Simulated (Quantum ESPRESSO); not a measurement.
Consider GeF2 (invented, CdI2 type), space group P-3m1.

```cif
data_structure
_symmetry_space_group_name_H-M 'P 1'
_symmetry_Int_Tables_number 1
_cell_length_a 3.3480
_cell_length_b 3.3480
_cell_length_c 4.1918
_cell_angle_alpha 90.000
_cell_angle_beta 90.000
_cell_angle_gamma 120.000
_cell_volume 40.69
loop_
_atom_site_label
_atom_site_type_symbol
_atom_site_fract_x
_atom_site_fract_y
_atom_site_fract_z
_atom_site_occupancy
Ge1 Ge 0.00000 0.00000 0.00000 1
F2 F 0.33333 0.66667 0.25412 1
F3 F 0.66667 0.33333 0.74588 1
```

Method: DFT LDA, scalar-relativistic, plane waves, PseudoDojo norm-conserving pseudopotentials (Quantum ESPRESSO 7.5). Settings: cutoff 84 Ry, 9×9×6 k-mesh, fixed occupations, response threshold 1.00e-16, field response on, q point (0, 0, 0). Semilocal functionals usually give gaps that are too small, and light masses that are too light along with them. Spin–orbit coupling is left out, which can shift and split bands of the heavier elements. The structure was built on a prototype and is not known to exist; its stability against other structures was not tested.

What does the calculation give for the ε∞?

With one main axis (trigonal system), two principal values must be equal and the third, along that axis, is free. The principal values of the ε∞ are 2.88, 4.01 and 4.01.

ε∞:

```
4.01 0.00 0.00
0.00 4.01 0.00
0.00 0.00 2.88
```

Wall times in the study that this comes from, which may hold more runs than are used here (LDA, GeF2, 3 atoms, cutoff 84 Ry), on shared hosts:

| program | run | k-mesh | dense mesh | hardware | runs | wall time |
| --- | --- | --- | --- | --- | --- | --- |
| Quantum ESPRESSO's pw.x | SCF | 9×9×4 | – | 4 MPI ranks of Arm Neoverse V1 | 1 | 9.2 s |
| Quantum ESPRESSO's pw.x | cell relaxation | 9×9×6 | – | 4 MPI ranks of Arm Neoverse V1 | 1 | 4.1 min |
| Quantum ESPRESSO's pw.x | SCF | 9×9×6 | – | 4 MPI ranks of Arm Neoverse V1 | 1 | 18 s |
| Quantum ESPRESSO's pw.x | states at fixed density | 18×18×12 | 18×18×12 | 4 MPI ranks of Arm Neoverse V1 | 1 | 62 s |
| Quantum ESPRESSO's pw.x | bands at fixed density | – | – | 4 MPI ranks of Arm Neoverse V1 | 8 | 1.3 to 18 s each |
| Quantum ESPRESSO's pw.x | relaxation of atoms | 6×6×6 | – | 4 MPI ranks of Arm Neoverse V1 | 6 | 34 to 90 s each |
| Quantum ESPRESSO's ph.x | phonons by linear response | 9×9×6 | – | 4 MPI ranks of Arm Neoverse V1 | 1 | 8.5 min |
| Quantum ESPRESSO's dynmat.x | zone-centre modes, IR and Raman | 9×9×6 | – | 1 thread of Arm Neoverse V1 | 1 | 0.46 s |

Each time is that of one step. Some steps read the files of earlier runs, which need not all be listed here.

[Launcher and loader lines and one remark on files are left out of these logs.]

[Logs are printed without paths, hosts, clocks, repeated set-up lines and the standing remarks that a program may print on its own settings, such as how far it seeks lower states.]

[Hosts, paths, dates, database ids (printed as entryN), source tags and the programs' standing remarks are cut or masked in the printed files.]
